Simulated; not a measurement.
# SbI3 monolayer in a perpendicular field, part 3 of 3

Aim: how the SbI3 monolayer screens a field along its normal, and what the field does to its bands. A positive field points along +c.

Plane-wave DFT, PBEsol-D3(BJ), built-in PAW (the session's first sound run).

So far, gap on the k-mesh (eV): step 2 (relaxing the slab) 2.15; step 4 (atoms held, field 0.1 V/Å) 2.14; step 5 (single point, field -0.1 V/Å) 2.14; step 6 (single point, field 0.5 V/Å) 2.14; step 7 (atoms held, field -0.3 V/Å) 2.14.

### Step 8. Response, atoms held

This step: plane-wave DFT, PBEsol-D3(BJ), built-in PAW; response to a field along the normal, atoms held.

The dipoles give the slope, and the difference of two potentials shows where the field is screened.

Numbers from this step:

| Quantity | Value |
| --- | --- |
| equivalent conductor thickness p/(ε₀AE) | 5.746 Å |
| distance between the outer atoms | 3.552 Å |

Table of dipole of the cell by applied field:

| applied field (V/Å) | dipole of the cell (e·Å) |
| --- | --- |
| -0.300 | -0.431 |
| -0.100 | -0.144 |
| 0.000 | 2.6e-6 |
| 0.100 | 0.144 |
| 0.500 | 0.719 |

Local field over the applied field, running mean. From the potentials at -0.1 and 0.1 V/Å; running mean over 2.5 Å. Table of local field over applied field by z:

z (Å), local field over applied field and a bar:
```
     4.02      1.000 ##############################
     4.45      0.999 ##############################
     4.74      0.998 ##############################
     5.17      0.993 ##############################
     5.46      0.988 ##############################
     5.89      0.969 #############################
     6.18      0.945 ############################
     6.61      0.879 ##########################
     6.90      0.811 ########################
     7.33      0.680 ####################
     7.62      0.581 #################
     8.05      0.427 ############
     8.33      0.329 #########
     8.76      0.199 #####
     9.20      0.111 ##
     9.48      0.081 #
     9.91      0.062 
    10.20      0.058 
    10.63      0.055 
    10.92      0.055 
    11.35      0.058 
    11.64      0.062 
    12.07      0.081 #
    12.36      0.111 ##
    12.79      0.199 #####
    13.22      0.329 #########
    13.51      0.427 ############
    13.94      0.581 #################
    14.22      0.680 ####################
    14.66      0.811 ########################
    14.94      0.879 ##########################
    15.37      0.945 ############################
    15.66      0.969 #############################
    16.09      0.988 ##############################
    16.38      0.993 ##############################
    16.81      0.998 ##############################
    17.10      0.999 ##############################
    17.53      1.000 ##############################
```

Electrons, planar mean, per unit field. Induced electron density against z:

```
z (Å)  induced electron density (e/Å³ per V/Å)
  4.5                                   5.6e-6
  5.0                                   1.8e-5
  5.5                                   5.9e-5
  6.0                                   1.8e-4
  6.5                                   5.1e-4
  7.0                                  0.00134
  7.5                                  0.00274
  8.0                                  0.00332
  8.5                                  0.00162
  9.0                                   8.3e-4
  9.5                                   2.0e-4
 10.0                                  -4.1e-4
 10.5                                  -5.1e-4
 11.0                                   4.3e-4
 11.5                                   4.9e-4
 12.0                                  -1.9e-4
 12.5                                  -6.6e-4
 13.0                                 -0.00154
 13.5                                 -0.00324
 14.0                                 -0.00289
 14.5                                 -0.00146
 15.0                                  -5.7e-4
 15.5                                  -2.0e-4
 16.0                                  -6.7e-5
 16.5                                  -2.1e-5
 17.0                                  -6.4e-6
 17.5                                  -1.9e-6
```

The smaller of the gaps on the path and on the k-mesh, counted as 0 under 0.03 eV. The gap stays at 2.14 eV for applied field from -0.3 to 0.5 V/Å.

By hand: between -0.1 and 0.1 V/Å the dipole changes by 0.2873 e·Å, a slope of 1.436 e·Å²/V. A perfect conductor of thickness t has p = ε₀AEt, so t = 180.95 × 1.436 / 45.232 = 5.75 Å (e/ε₀ = 180.95 V·Å, A in Å²).

The induced dipole is that of a conductor 5.75 Å thick.

### Step 9. With spin-orbit coupling, k-mesh 6×6×1

This step: plane-wave DFT, PBE, fully relativistic PAW with spin-orbit coupling.

Heavy atoms split their bands by spin-orbit coupling, so this run uses fully relativistic files and two-component states.

Contents of input.yaml:

```yaml
crystal:
  lattice:
    - [7.2270059149, 0.0, 0.0]
    - [-3.6135029574, 6.2587707156, 0.0]
    - [0.0, 0.0, 21.5524066743]
  atoms:
    - { symbol: I, position: [0.667908957, 0.0, 0.4175867752] }
    - { symbol: I, position: [0.0, 0.667908957, 0.4175867752] }
    - { symbol: I, position: [0.332091043, 0.332091043, 0.4175867752] }
    - { symbol: Sb, position: [0.3333333333, 0.6666666667, 0.5] }
    - { symbol: Sb, position: [0.6666666667, 0.3333333333, 0.5] }
    - { symbol: I, position: [0.332091043, 0.0, 0.5824132248] }
    - { symbol: I, position: [0.0, 0.332091043, 0.5824132248] }
    - { symbol: I, position: [0.667908957, 0.667908957, 0.5824132248] }
kpoints:
  mp_grid: { grid: [6, 6, 1] }
  band_path:
    path: [[0, 0, 0], [0.5, 0, 0], [0.33333333, 0.33333333, 0], [0, 0, 0]]
    npoints: 16
hamiltonian:
  xc: pbe
  pseudopotentials: { kind: paw_fr }
magnetization:
  noncollinear: true
  spin_orbit: true
scf:
  occupations: { method: fermi_dirac, width: 0.05 }
  convergence: { dr2_threshold: 1.0e-09 }
efield:
  axis: 3
  dipole_correction: true
  ramp_position: 0.97
  ramp_width: 0.06
  amplitude: 0
output:
  write_potential: true
  write_density: true
  volumetric_format: npy
```

Started as:

```bash
> dft run input.yaml --threads 4 --pin off --max-ram 12288MiB --backend cpu --events-out ev --progress --plain --runs-dir out
```

Numbers of over 12 decimals in the logs are rounded to 6 here.

What it wrote:

```text
[...]
non-collinear run that drives no moment, with spin-orbit: no starting moment large enough to seed its density (crystal.atoms[].spin), no starting occupations that ask for one, no magnetisation constraint and no magnetic field, so the semilocal B_xc is pinned to zero
Crystal: 8 atoms, lattice volume = 974.862 Å³
Basis set: ecut = 420 eV, 18937 PW (Γ)
Bands: 160, of which v1, the nominal top of the filled ones, is band 132 counted from 1 (131 counted from 0)
Symmetry: 6 space group operations + 6 with time reversal
k-points: 7 of 36 (time reversal used)
Projection manifold: j_resolved (fully-relativistic pseudo-atomic orbitals)
[...]
SCF iter   1: F=—  HF=-58072.676909 eV  |F-HF|=—  |Δ(HF+E_count)|=         —  Δρ=9.19e-3  dr2=2.24e0  dr2_m=0.00e0 (ungated)  ethr=1.83e-3  |M|=0.00e0 ∫|m|=0.00e0 μB  |m|>n=0.0e0 m-floor=0.0e0 τ_xc=0.0e0  β_m=0.30  p=0.000 e·Å  D=4.16e-14 V/Å  ΔV_dip=-0.00 eV  dr2_dipole=4.06e-10  V_vac-E_F(+/−)=4.70/4.70 eV  ⟨swp⟩=4.1  Hψ=8142  notcnv=0
[...]
spin=Noncollinear: Resta preconditioning applied to the charge; magnetization (m_x, m_y, m_z) channels mix plain (no charge-response kernel on spin).
SCF iter   2: F=—  HF=-58072.197041 eV  |F-HF|=—  |Δ(HF+E_count)|=   4.80e-1  Δρ=5.37e-3  dr2=4.17e-1  dr2_m=0.00e0 (ungated)  ethr=1.70e-3  |M|=0.00e0 ∫|m|=0.00e0 μB  |m|>n=0.0e0 m-floor=0.0e0 τ_xc=0.0e0  β_m=0.40  p=0.000 e·Å  D=2.11e-6 V/Å  ΔV_dip=-0.00 eV  dr2_dipole=5.60e-9  V_vac-E_F(+/−)=4.90/4.90 eV  ⟨swp⟩=4.0  Hψ=1544  notcnv=0
[...]
SCF iter  11: F=-58072.137614 eV  HF=-58072.137614 eV  |F-HF|=1.38e-10  |Δ(HF+E_count)|=  9.46e-11  Δρ=1.17e-7  dr2=1.49e-10  dr2_m=0.00e0 (ungated)  ethr=1.00e-12  |M|=0.00e0 ∫|m|=0.00e0 μB  |m|>n=0.0e0 m-floor=0.0e0 τ_xc=0.0e0  p=-0.000 e·Å  D=-3.71e-8 V/Å  ΔV_dip=0.00 eV  dr2_dipole=1.03e-14  V_vac-E_F(+/−)=4.78/4.78 eV  ⟨swp⟩=15.7  Hψ=5802  notcnv=0
SCF 1 converged in 11 iterations: F = -58072.137614 eV  dr2 = 1.49e-10
[...]
SCF converged after 11 iterations
Magnetization: |M| = 0.0000 μB,  M = (+0.0000, +0.0000, +0.0000) μB
Absolute magnetization: 0.0000 μB (∫|m|)
  site 0: m = (+0.0000, +0.0000, +0.0000) μB, |m| = 0.0000 μB  (R = 1.24 Å)
  site 1: m = (+0.0000, +0.0000, +0.0000) μB, |m| = 0.0000 μB  (R = 1.24 Å)
  site 2: m = (+0.0000, +0.0000, +0.0000) μB, |m| = 0.0000 μB  (R = 1.24 Å)
  site 3: m = (+0.0000, +0.0000, +0.0000) μB, |m| = 0.0000 μB  (R = 1.24 Å)
  site 4: m = (+0.0000, +0.0000, +0.0000) μB, |m| = 0.0000 μB  (R = 1.24 Å)
  site 5: m = (+0.0000, +0.0000, +0.0000) μB, |m| = 0.0000 μB  (R = 1.24 Å)
  site 6: m = (+0.0000, +0.0000, +0.0000) μB, |m| = 0.0000 μB  (R = 1.24 Å)
  site 7: m = (+0.0000, +0.0000, +0.0000) μB, |m| = 0.0000 μB  (R = 1.24 Å)
Free energy (F): -58072.137614 eV
[...]
Internal energy: -58072.137614 eV  (E = F + TS)
E sigma→0 (E₀):  -58072.137614 eV
Fermi energy:    -1.058251 eV
Dipole field:    D = -0.000000 V/Å  (p = -0.000001 e·Å, saw-weighted, corrected)
Work function:   Φ+ = 4.7769 eV   Φ− = 4.7769 eV
[...]
--- Band table (eV; the first three rows and the last of 7) ---
  k-point 0: bands = [... 128 lower, -2.3801, -2.3801, -2.3185, -2.3185, -0.1836, -0.1836, 0.2744, 0.2744, ... 24 higher]
  k-point 1: bands = [... 128 lower, -2.3785, -2.3785, -2.0679, -2.0679, -0.0498, -0.0498, 0.3883, 0.3883, ... 24 higher]
  k-point 2: bands = [... 128 lower, -2.3754, -2.3754, -2.0550, -2.0550, 0.0822, 0.0822, 0.4408, 0.4408, ... 24 higher]
  k-point 6: bands = [... 128 lower, -2.4239, -2.4239, -2.3886, -2.3886, 0.2100, 0.2100, 0.2830, 0.2830, ... 24 higher]
```

Elapsed: 14 min, on 4 threads of Arm Neoverse V2, shared host; peak memory 11 GiB.

This step gave:

```
gap on the k-mesh                  : 1.871 eV
dipole along the normal            : -5.32e-7 e·Å
gap along the path                 : 1.850 eV
smallest direct gap along the path : 2.010 eV
ionisation energy, upper face      : 5.752 eV
electron affinity, upper face      : 3.902 eV
gap, the smaller of path and mesh  : 1.850 eV
```

The electronic bands at the labelled points (eV, zero at the Fermi level of the run, which the smearing sets inside the gap):

```
  point  band 129  band 130  band 131  band 132  band 133  band 134  band 135  band 136
      Γ     -1.32     -1.32     -1.26     -1.26      0.87      0.87      1.33      1.33
halfway     -1.30     -1.30     -0.98     -0.98      1.09      1.09      1.45      1.45
      M     -1.38     -1.38     -1.03     -1.03      1.17      1.17      1.44      1.44
halfway     -1.38     -1.38     -1.19     -1.19      1.25      1.25      1.40      1.40
      K     -1.37     -1.37     -1.33     -1.33      1.27      1.27      1.34      1.34
halfway     -1.29     -1.29     -1.01     -1.01      1.10      1.10      1.47      1.47
      Γ     -1.32     -1.32     -1.26     -1.26      0.87      0.87      1.33      1.33
```

The gap is 1.85 eV, with the valence edge 5.75 eV and the conduction edge 3.90 eV under the upper vacuum level.

### Step 10. With spin-orbit coupling, k-mesh 6×6×1, field -0.2 V/Å

The same in a field along the normal.

input.yaml: that of step 9 with these lines changed.

```diff
@@ -16,5 +16,3 @@
   mp_grid: { grid: [6, 6, 1] }
-  band_path:
-    path: [[0, 0, 0], [0.5, 0, 0], [0.33333333, 0.33333333, 0], [0, 0, 0]]
-    npoints: 16
+  band_path: { path: [[0, 0, 0], [0.12, 0, 0]], npoints: 24 }
 hamiltonian:
@@ -31,5 +29,5 @@
   dipole_correction: true
-  ramp_position: 0.97
-  ramp_width: 0.06
-  amplitude: 0
+  ramp_position: 0.9578
+  ramp_width: 0.0844
+  amplitude: -0.2
 output:
```

What it wrote:

```text
[...]
Crystal: 8 atoms, lattice volume = 974.862 Å³
Basis set: ecut = 420 eV, 18937 PW (Γ)
Bands: 160, of which v1, the nominal top of the filled ones, is band 132 counted from 1 (131 counted from 0)
Symmetry: 6 space group operations + 6 with time reversal
k-points: 7 of 36 (time reversal used)
[...]
k-point 1: bands = [... 128 lower, -2.3868, -2.3732, -2.0714, -2.0676, -0.0545, -0.0490, 0.3829, 0.3893, ... 24 higher]
  k-point 2: bands = [... 128 lower, -2.3828, -2.3712, -2.0575, -2.0559, 0.0783, 0.0819, 0.4372, 0.4396, ... 24 higher]
  k-point 6: bands = [... 128 lower, -2.4309, -2.4195, -2.3900, -2.3900, 0.2064, 0.2094, 0.2809, 0.2809, ... 24 higher]
[key lines of the parts left out:]
SCF converged after 11 iterations
Magnetization: |M| = 0.0000 μB,  M = (+0.0000, +0.0000, +0.0000) μB
Free energy (F): -58072.166460 eV
Fermi energy:    -1.060068 eV
Dipole field:    D = -0.053549 V/Å  (p = -0.288490 e·Å, saw-weighted, corrected)
```

The job ended after 8.9 min (4 threads; peak memory 8.7 GiB).

Numbers from this step:

* gap on the k-mesh: 1.870 eV
* dipole along the normal: -0.2885 e·Å
* gap along the path: 1.939 eV
* smallest direct gap along the path: 2.021 eV
* gap, the smaller of path and mesh: 1.870 eV

The dipole is -0.288 e·Å, and the gap 1.870 eV.

### Step 11. A changed input

This step: plane-wave DFT, PBEsol-D3(BJ), built-in PAW.

A run with a changed input: it repeats the earlier run at 0.1 V/Å with kpoints.mp_grid.grid from [12, 12, 1] to [10, 10, 1], scf.occupations.width from 0.05 removed and scf.occupations.method from fermi_dirac to tetrahedron.

input.yaml, the sections that differ from step 10:

```yaml
kpoints:
  mp_grid: { grid: [10, 10, 1] }
  band_path:
    path: [[0, 0, 0], [0.5, 0, 0], [0.33333333, 0.33333333, 0], [0, 0, 0]]
    npoints: 16
hamiltonian:
  xc: pbesol
  dispersion: d3bj
scf:
  occupations: { method: tetrahedron }
  convergence: { dr2_threshold: 1.0e-10 }
efield:
  axis: 3
  dipole_correction: true
  ramp_position: 0.9578
  ramp_width: 0.0844
  amplitude: 0.1
# crystal, output: as in step 10
# magnetization: removed
```

What it wrote:

```text
[...]
Crystal: 8 atoms, lattice volume = 974.862 Å³
Basis set: ecut = 420 eV, 18937 PW (Γ)
Bands: 80, of which v1, the nominal top of the filled ones, is band 66 counted from 1 (65 counted from 0)
Symmetry: 6 space group operations
k-points: 14 of 100 (time reversal used)
[...]
SCF iter  12: F=-57414.086980 eV  HF=-57414.086980 eV  |F-HF|=9.46e-11  |Δ(HF+E_count)|=  2.55e-10  Δρ=6.95e-8  dr2=4.53e-11  ethr=1.00e-12  p=0.144 e·Å  D=2.67e-2 V/Å  ΔV_dip=-0.57 eV  dr2_dipole=4.77e-14  V_vac-E_F(+/−)=6.59/5.26 eV  ⟨swp⟩=10.5  Hψ=4324  notcnv=0
SCF 1 converged in 12 iterations: F = -57414.086980 eV  dr2 = 4.53e-11
[...]
SCF converged after 12 iterations
Stability not checked: this state was not tested for a lower state beside it, because cold or Methfessel-Paxton smearing, or corrected tetrahedra, fill the levels in a way that the test cannot read (fill_not_monotonic; see scf.lower_state_search)
Free energy (F): -57414.086980 eV
[...]
Internal energy: -57414.086980 eV  (E = F + TS)
E sigma→0 (E₀):  -57414.086980 eV
Fermi energy:    -2.257755 eV
Dipole field:    D = 0.026661 V/Å  (p = 0.143633 e·Å, saw-weighted, corrected)
Work function:   not extracted (applied field tilts the vacuum); planar V_es + V_field profile in the machine report
[...]
--- Band table (eV; the first three rows and the last of 14) ---
  k-point 0: bands = [... 62 lower, -2.7400, -2.7400, -2.6448, -2.6146, -0.1102, 0.1622, 0.1622, 0.8016, ... 10 higher]
  k-point 1: bands = [... 62 lower, -2.7911, -2.7428, -2.5737, -2.4112, -0.0029, 0.1431, 0.1814, 0.7973, ... 10 higher]
  k-point 2: bands = [... 62 lower, -2.8840, -2.8000, -2.4926, -2.2704, 0.0796, 0.1613, 0.3551, 0.7772, ... 10 higher]
  k-point 13: bands = [... 62 lower, -2.8307, -2.8031, -2.6772, -2.6741, 0.2114, 0.2781, 0.4571, 0.6065, ... 10 higher]
```

The job ended after 78 s (4 threads; peak memory 2.9 GiB).

```csv
quantity,this run,earlier run,difference
dipole along the normal (e·Å),0.1436,0.1436,3.5e-6
gap along the path (eV),2.143,2.143,1.0e-6
smallest direct gap along the path (eV),2.297,2.297,0
gap on the k-mesh (eV),2.148,2.143,0.0043
```

Nothing in the table moves by 0.01 in its unit (for the dipole 0.5 % and 5e-5 e·Å). The run took 12 SCF cycles against 13.

The change did no harm here.

### Step 12. The same run with other settings

Another changed input: it repeats the earlier run at 0.1 V/Å with scf.eigensolver.kind to davidson, basis.precision to f64 and basis.ecutwfc to 51.4 Ry.

input.yaml: that of step 11 with these lines changed.

```diff
@@ -15,3 +15,3 @@
 kpoints:
-  mp_grid: { grid: [10, 10, 1] }
+  mp_grid: { grid: [12, 12, 1] }
   band_path:
@@ -23,4 +23,5 @@
 scf:
-  occupations: { method: tetrahedron }
+  occupations: { method: fermi_dirac, width: 0.05 }
   convergence: { dr2_threshold: 1.0e-10 }
+  eigensolver: { kind: davidson }
 efield:
@@ -35 +36,4 @@
   volumetric_format: npy
+basis:
+  precision: f64
+  ecutwfc: "51.4 Ry"
```

What it wrote:

```text
[...]
Crystal: 8 atoms, lattice volume = 974.862 Å³
Basis set: ecut = 699.332627 eV, 40917 PW (Γ)
Bands: 80, of which v1, the nominal top of the filled ones, is band 66 counted from 1 (65 counted from 0)
Symmetry: 6 space group operations
k-points: 19 of 144 (time reversal used)
[...]
SCF iter  14: F=-57414.097753 eV  HF=-57414.097753 eV  |F-HF|=4.37e-11  |Δ(HF+E_count)|=  2.18e-11  Δρ=1.70e-8  dr2=4.36e-12  ethr=1.50e-12 (applied; sched 1.00e-12)  p=0.144 e·Å  D=2.67e-2 V/Å  ΔV_dip=-0.57 eV  dr2_dipole=2.88e-13  V_vac-E_F(+/−)=5.46/4.13 eV  ⟨swp⟩=2.0  Hψ=2774  notcnv=0
SCF 1 converged in 14 iterations: F = -57414.097753 eV  dr2 = 4.36e-12
[...]
SCF converged after 14 iterations
Free energy (F): -57414.097753 eV
[...]
Internal energy: -57414.097753 eV  (E = F + TS)
E sigma→0 (E₀):  -57414.097753 eV
Fermi energy:    -1.128156 eV
Dipole field:    D = 0.026661 V/Å  (p = 0.143633 e·Å, saw-weighted, corrected)
Work function:   not extracted (applied field tilts the vacuum); planar V_es + V_field profile in the machine report
[...]
--- Band table (eV; the first three rows and the last of 19) ---
  k-point 0: bands = [... 62 lower, -2.7400, -2.7400, -2.6446, -2.6145, -0.1102, 0.1623, 0.1623, 0.8016, ... 10 higher]
  k-point 1: bands = [... 62 lower, -2.7782, -2.7383, -2.5895, -2.4480, -0.0304, 0.1472, 0.1732, 0.7987, ... 10 higher]
  k-point 2: bands = [... 62 lower, -2.8489, -2.7759, -2.5144, -2.3003, 0.0710, 0.1435, 0.2768, 0.7874, ... 10 higher]
  k-point 18: bands = [... 62 lower, -2.8000, -2.8000, -2.7044, -2.7044, 0.2339, 0.2339, 0.4417, 0.6280, ... 10 higher]
```

Elapsed: 5.9 min, on 4 threads; peak memory 5.9 GiB.

Numbers from this step:

| Property | Result |
| --- | --- |
| gap on the k-mesh | 2.143 eV |
| dipole along the normal | 0.1436 e·Å |
| gap along the path | 2.143 eV |
| smallest direct gap along the path | 2.297 eV |
| gap, the smaller of path and mesh | 2.143 eV |

The electronic bands at the labelled points (eV, zero at the Fermi level of the run, which the smearing sets inside the gap):

```csv
point,band 63,band 64,band 65,band 66,band 67,band 68,band 69,band 70
Γ,-1.61,-1.61,-1.52,-1.49,1.02,1.29,1.29,1.93
halfway,-1.82,-1.71,-1.35,-1.13,1.21,1.34,1.60,1.87
M,-2.01,-1.74,-1.52,-1.15,1.20,1.48,1.80,1.87
halfway,-1.81,-1.71,-1.53,-1.36,1.32,1.44,1.65,1.74
K,-1.67,-1.67,-1.58,-1.58,1.36,1.36,1.57,1.76
halfway,-1.96,-1.61,-1.34,-1.18,1.17,1.42,1.72,1.83
Γ,-1.61,-1.61,-1.52,-1.49,1.02,1.29,1.29,1.93
```

```csv
quantity,this run,earlier run,difference
dipole along the normal (e·Å),0.1436,0.1436,3.8e-6
gap along the path (eV),2.143,2.143,-1.9e-4
smallest direct gap along the path (eV),2.297,2.297,-1.3e-4
gap on the k-mesh (eV),2.143,2.143,-1.9e-4
```

Nothing in the table moves by 0.01 in its unit (for the dipole 0.5 % and 5e-5 e·Å). The run took 14 SCF cycles against 13.

On this path the gap is indirect, 2.14 eV, with the valence top between Γ and M and the conduction bottom at Γ. The least direct gap is 2.30 eV.

### Step 13. Results

| Property | Result |
| --- | --- |
| gap without field | 2.14 eV |
| ionisation energy, upper face | 5.95 eV |
| electron affinity, upper face | 3.81 eV |
| equivalent conductor thickness, atoms held | 5.75 Å |

What this shows: The induced dipole equals that of a perfect conductor 5.75 Å thick, while the outer atoms lie 3.55 Å apart; an out-of-plane ε follows only once a thickness t is chosen, by 1 − 1/ε = 5.75 Å / t. The gap stays within 0.01 eV of 2.14 eV over the fields run, up to 0.5 V/Å in size. Semilocal functionals give gaps that are too small, and excitons are not included. The field series itself is without spin-orbit coupling. With this functional, D3(BJ) tends to leave the relaxed cell short of measured lattice constants, by some per cent.

[Logs are printed without paths, hosts, clocks, repeated set-up lines and the standing remarks that a program may print on its own settings, such as how far it seeks lower states.]

[Hosts, paths, dates, database ids (printed as entryN), source tags and the programs' standing remarks are cut or masked in the printed files.]

[Maps of the electrostatic potential energy from the program leave out the sawtooth potential of an applied field or a dipole correction, so their vacuum need not be flat; planar profiles and work functions include it.]
